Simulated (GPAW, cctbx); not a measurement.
## How far are the atoms of ZnAsOs5 from free atoms?

Aim: compute the bonding part of the density of ZnAsOs5, find which reflections carry it, and see how it biases an ordinary refinement.

The start was made by putting kin elements into a known structure type; the compound need not exist, or be stable, in this form. All numbers below are calculated.

## Step 1: Find the equilibrium geometry

The density hangs on the geometry, so cell and atoms are relaxed first, with the symmetry held. The cutoff is set higher than for the density because stress converges slowly with plane waves.

Settings: GPAW 26.7.0, PBE, 570 eV, 5×5×3 k-points (along the axes of the calculation cell), Fermi–Dirac width 0.1 eV, BFGS to 0.03 eV/Å.

```text
cell
1.0
     3.887000000    0.000000000    0.000000000
     0.000000000    3.887000000    0.000000000
     0.000000000    0.000000000    6.860000000
Os As Zn
5 1 1
Direct
0.000000000 0.000000000 0.000000000
0.500000000 0.000000000 0.731100000
0.500000000 0.000000000 0.268900000
0.000000000 0.500000000 0.731100000
0.000000000 0.500000000 0.268900000
0.000000000 0.000000000 0.500000000
0.500000000 0.500000000 0.000000000
```

```console
$ OMP_NUM_THREADS=1 mpirun -n 4 gpaw python run.py > gpaw.log
```

```text
BFGS:    0      -57.007537        0.673880
BFGS:    1      -57.024187        0.566494
BFGS:    2      -57.065161        0.079383
BFGS:    3      -57.065618        0.072238
BFGS:    4      -57.066583        0.035646
BFGS:    5      -57.066871        0.021423
cell  3.9240 3.9240 6.9133  90.00 90.00 90.00
volume 106.450 A^3, largest force 0.010 eV/A, largest stress 0.23 GPa
```

After 5 steps the volume has changed by +2.7 % and the energy by -0.059 eV; the largest stress left is 0.23 GPa. It took 1.8 min on 4 cores of Arm Neoverse V1 (shared host), peak memory 1 GiB.

Relaxed structure: P4/mmm (no. 123), a = 3.9240 Å, b = 3.9240 Å, c = 6.9133 Å, α = 90.00°, β = 90.00°, γ = 90.00°.

```csv
atom,mult.,x,y,z
Os1,1,0,0,0
Os2,4,1/2,0,0.7327
As1,1,0,0,1/2
Zn1,1,1/2,1/2,0
```

## Step 2: The all-electron density

X-rays see the whole electron density, so the PAW density is rebuilt with its core regions. Subtracting spherical free atoms from the same code cancels the cores and leaves the deformation density Δρ, the part due to bonding.

Settings: PBE, 450 eV, 6×6×4 k-points (along the axes of the calculation cell), Fermi–Dirac width 0.1 eV; primitive cell of 7 atoms.

```console
$ OMP_NUM_THREADS=1 mpirun -n 4 gpaw python run.py > gpaw.log
```

```text
|iter:   1|       0s |  -57.372911 | +0.63 |       |
|iter:   2|       2s |  -57.356502 | -0.34 | -1.41 |
|iter:   3|       4s |  -56.955007 | -1.16 | -1.46 |
...
|iter:  14|      24s |  -56.911826c| -6.59 | -5.75c|
|iter:  15|      25s |  -56.911826c| -7.08 | -6.01c|
|iter:  16|      27s |  -56.911826c| -7.46c| -6.36c|
```

```text
grid (40, 40, 70)  electrons 443.000  moved by bonding 1.275 e
deformation density beyond 0.5 A of the nuclei: max 0.188, min -0.123 e/A^3
atom        x       y       z   Voronoi charge  moment
Os1    0.0000  0.0000  0.0000     -0.052       0.00
Os2    0.5000  0.0000  0.7327     -0.037       0.00
Os3    0.5000  0.0000  0.2673     -0.037       0.00
Os4    0.0000  0.5000  0.7327     -0.037       0.00
Os5    0.0000  0.5000  0.2673     -0.037       0.00
As6    0.0000  0.0000  0.5000      0.027       0.00
Zn7    0.5000  0.5000  0.0000      0.172       0.00
mean inner potential of superposed free atoms 32.390 V
total magnetic moment 0.000 muB
```

Deformation density in a plane through the shortest contact of the Os atom at the origin, in 0.01 e/Å³ (clipped at ±99); x from -1.6 to 4.1 Å, y from 2.4 down to -2.4 Å:

```text
  4  -5   .   .   .  -2   4  -1  -1   .   .  -5   1   6   0   3
  2  -4 -10  -7  -7  -1   3  -1  -2  -3   2   0  -1   3   1   2
 -1  -3  -3   0   2   2   3   1  -2  -3  -1  -1   0   0   0   0
 -1  -1   1   4   3   1   2   3   2   2   4   3   0  -2  -1   1
  0   0  -1  -1  -2  -3  -2   2   3   1  -1  -3  -4  -2   0   0
  2   3  -2   2   .  -3  -3   0   3  -4  -8   .  -9  -2   3  -1
  2   6  -1  -8   .   .  -1   1   4  -5   .   .   .  -1   4  -1
  2   5  -2  -6   .   0  -1   1   2  -5  -9   .  -8  -1   3  -2
  2   2  -2  -5  -3  -1  -1   0  -1  -3  -4  -2   0   2   3   1
  1   1   0   2   5   6   3   0  -1  -1   1   4   4   2   2   3
  1   1   1   2   3   2   1   0   0   0   0  -1  -2  -3  -1   2
 -3   1   2   0  -1  -6   6  -1   2   2  -2   2  -1  -2  -3   1
 -4   4   4  -2   2   .   .  -2   3   5  -1   .   .   .  -2   1
```

Atoms in or within 0.15 Å of the plane: Os (0.0, 0.0), As (2.5, 0.0) Å. Dots mark points within about 0.45 Å of a nucleus; large values next to them are atomic features.

Os gains most (-0.04 e) and Zn loses most (+0.17 e), in averages over each element's sites, as electronegativity suggests. Such charges fall far short of formal ones, since overlapping free atoms already put density on their neighbours. Along the shortest contact from the Os atom at the map's origin, Os–As at 2.54 Å, Δρ is +0.04 e/Å³ at the midpoint: little piles up between the atoms. At the midpoints of other shortest contacts it is +0.06 (Os–Os, 2.69 Å) and +0.01 (Os–Zn, 2.69 Å) e/Å³. Point values carry grid noise of about 0.01 e/Å³. The run needed 16 iterations, 36 s.

## Step 3: Structure factors

The Fourier components of Δρ, added to those of the free atoms, give the static X-ray structure factors; the Mott–Bethe relation turns them into the Fourier components V of the potential that fast electrons feel.

```text
static structure factors of the conventional cell: F in electrons, V (Mott-Bethe) in volts
   h  k  l      d  |F| table  |F| free   |F| DFT   change   |V| free  |V| DFT  change %
   0  0  1  6.9133    38.864    38.886    38.924    0.038     2.138    2.061     -3.6
   1  0  0  3.9240    72.183    72.160    72.319    0.159     4.535    4.430     -2.3
   0  0  2  3.4566   144.188   144.126   144.566    0.440     7.037    6.810     -3.2
   1  0  1  3.4126    13.665    13.635    13.782    0.147     0.318    0.392     23.1
   1  1  0  2.7747   145.211   145.167   145.252    0.085     6.575    6.547     -0.4
   1  0  2  2.5938    66.749    66.800    66.832    0.032     3.534    3.525     -0.3
   1  1  1  2.5750    90.854    90.724    90.555   -0.170     4.383    4.431      1.1
   0  0  3  2.3044   141.948   141.725   141.436   -0.289     6.616    6.682      1.0
   1  1  2  2.1638   351.960   351.501   350.965   -0.536    16.995   17.103      0.6
   1  0  3  1.9871    13.669    13.736    13.767    0.031     0.125    0.130      4.2
   2  0  0  1.9620   347.563   346.945   346.321   -0.625    15.921   16.025      0.7
   2  0  1  1.8875    31.675    31.517    31.416   -0.100     1.290    1.305      1.2
   1  1  3  1.7728    18.572    18.636    18.685    0.049     0.815    0.808     -0.8
   2  1  0  1.7549    60.059    60.043    59.936   -0.107     2.514    2.528      0.6
```

The largest X-ray change is -0.62 e on 200, 0.2 % of |F|. For electrons V goes as (Z − F)/g², so a change of F counts against Z − F, which is small at low angle and wherever the atoms' terms cancel: |V| of 101 moves by +23.1 % (0.32 to 0.39 V) against +1.1 % in |F|. The tabulated Hartree–Fock atoms differ from the free DFT atoms by up to 0.62 e, so the choice of reference atom matters too.

## Step 4: Which functional?

The same geometry is run with other functionals, to see whether the bonding signal is larger than the spread between approximations. Free atoms are LDA for LDA and PBE otherwise; meta-GGAs and hybrids keep PBE cores. Any other changed setting is in the row's label.

```
 run  ΔF 200 (e)  ΔF 112 (e)  ΔF 002 (e)  q(Os) (e)  moved (e)  time
 PBE      -0.625      -0.536      +0.440     -0.040      1.275  36 s
 LDA      -0.626      -0.524      +0.438     -0.041      1.232  35 s
SCAN      -0.760      -0.613      +0.518     -0.058      1.474  93 s
```

At the base's settings ΔF(200) spans -0.760 to -0.625 e, a spread of 22 % of the PBE value; over the three listed reflections the spread is at most 22 %, so sign and size hold across the functionals. Times are from shared hosts.

## Step 5: Refining ordinary atoms against data with bonding

Routine crystallography fits spherical atoms. To see the bias, intensities are simulated from tabulated atoms plus the DFT change ΔF, so that bonding alone can misfit (4894 reflections of the full sphere, merged to the counts below, to 0.45 Å, 0.5 % proportional noise plus counting noise, assumed isotropic U as listed, Δρ smeared by the mean U) and refined with cctbx over different ranges.

```csv
range,data,R1,GooF,U Os1 (true 0.0072),U Os2 (true 0.0072),U As1 (true 0.0099),U Zn1 (true 0.0102),largest shift (Å),"Δρ max, min (e/Å³)"
all data,420,0.0044,0.98,0.0072,0.0072,0.0099,0.0101,0.0001,"0.63, -1.12"
"low resolution, d > 0.84",84,0.0034,1.14,0.0072,0.0072,0.0096,0.0101,0.0001,"0.23, -0.46"
"high order, d < 0.75",311,0.0052,0.94,0.0072,0.0072,0.0099,0.0101,0.0001,"0.60, -0.74"
"occupancies free, d > 0.7",129,0.0034,1.06,0.0072,0.0071,0.0098,0.0100,0.0001,"0.29, -0.48"
```

With all data GooF is 0.98, so at this noise the bonding hardly shows; the top residual peak, near noise level, lies 2.07 Å from As and 2.23 Å from Os. U of As1 is off by -3 % at low resolution and by +0 % from high-order data, where mostly the cores scatter (GooF 0.94). With Os1 held at 1 and the scale free, the other occupancies refine to Os2 0.998(0.001), As1 1.000(0.003) and Zn1 0.995(0.003), within three s.u. of full.

## Step 6: Answer

Bonding moves 1.27 e in the primitive cell of ZnAsOs5 and changes the structure factors of the conventional cell in the table above by at most 0.62 e (200, 0.2 %), and among reflections above 2 % of the strongest by up to 1.1 % (101). The shortest bond, Os–As, has Δρ = +0.04 e/Å³ at its midpoint. At the base's settings ΔF(200) spans -0.760 to -0.625 e, a spread of 22 % of the PBE value; over the three listed reflections the spread is at most 22 %, so sign and size hold across the functionals. With all data GooF is 0.98, so at this noise the bonding hardly shows. Limits: static density, frozen cores, no spin–orbit coupling.

[Outputs are excerpts: Python notices, other lines and further rows are left out; steps that failed or that the build refused (PBEsol, TPSS) are not shown.]

[Logs are printed without paths, hosts, clocks, repeated set-up lines and the standing remarks that a program may print on its own settings, such as how far it seeks lower states.]
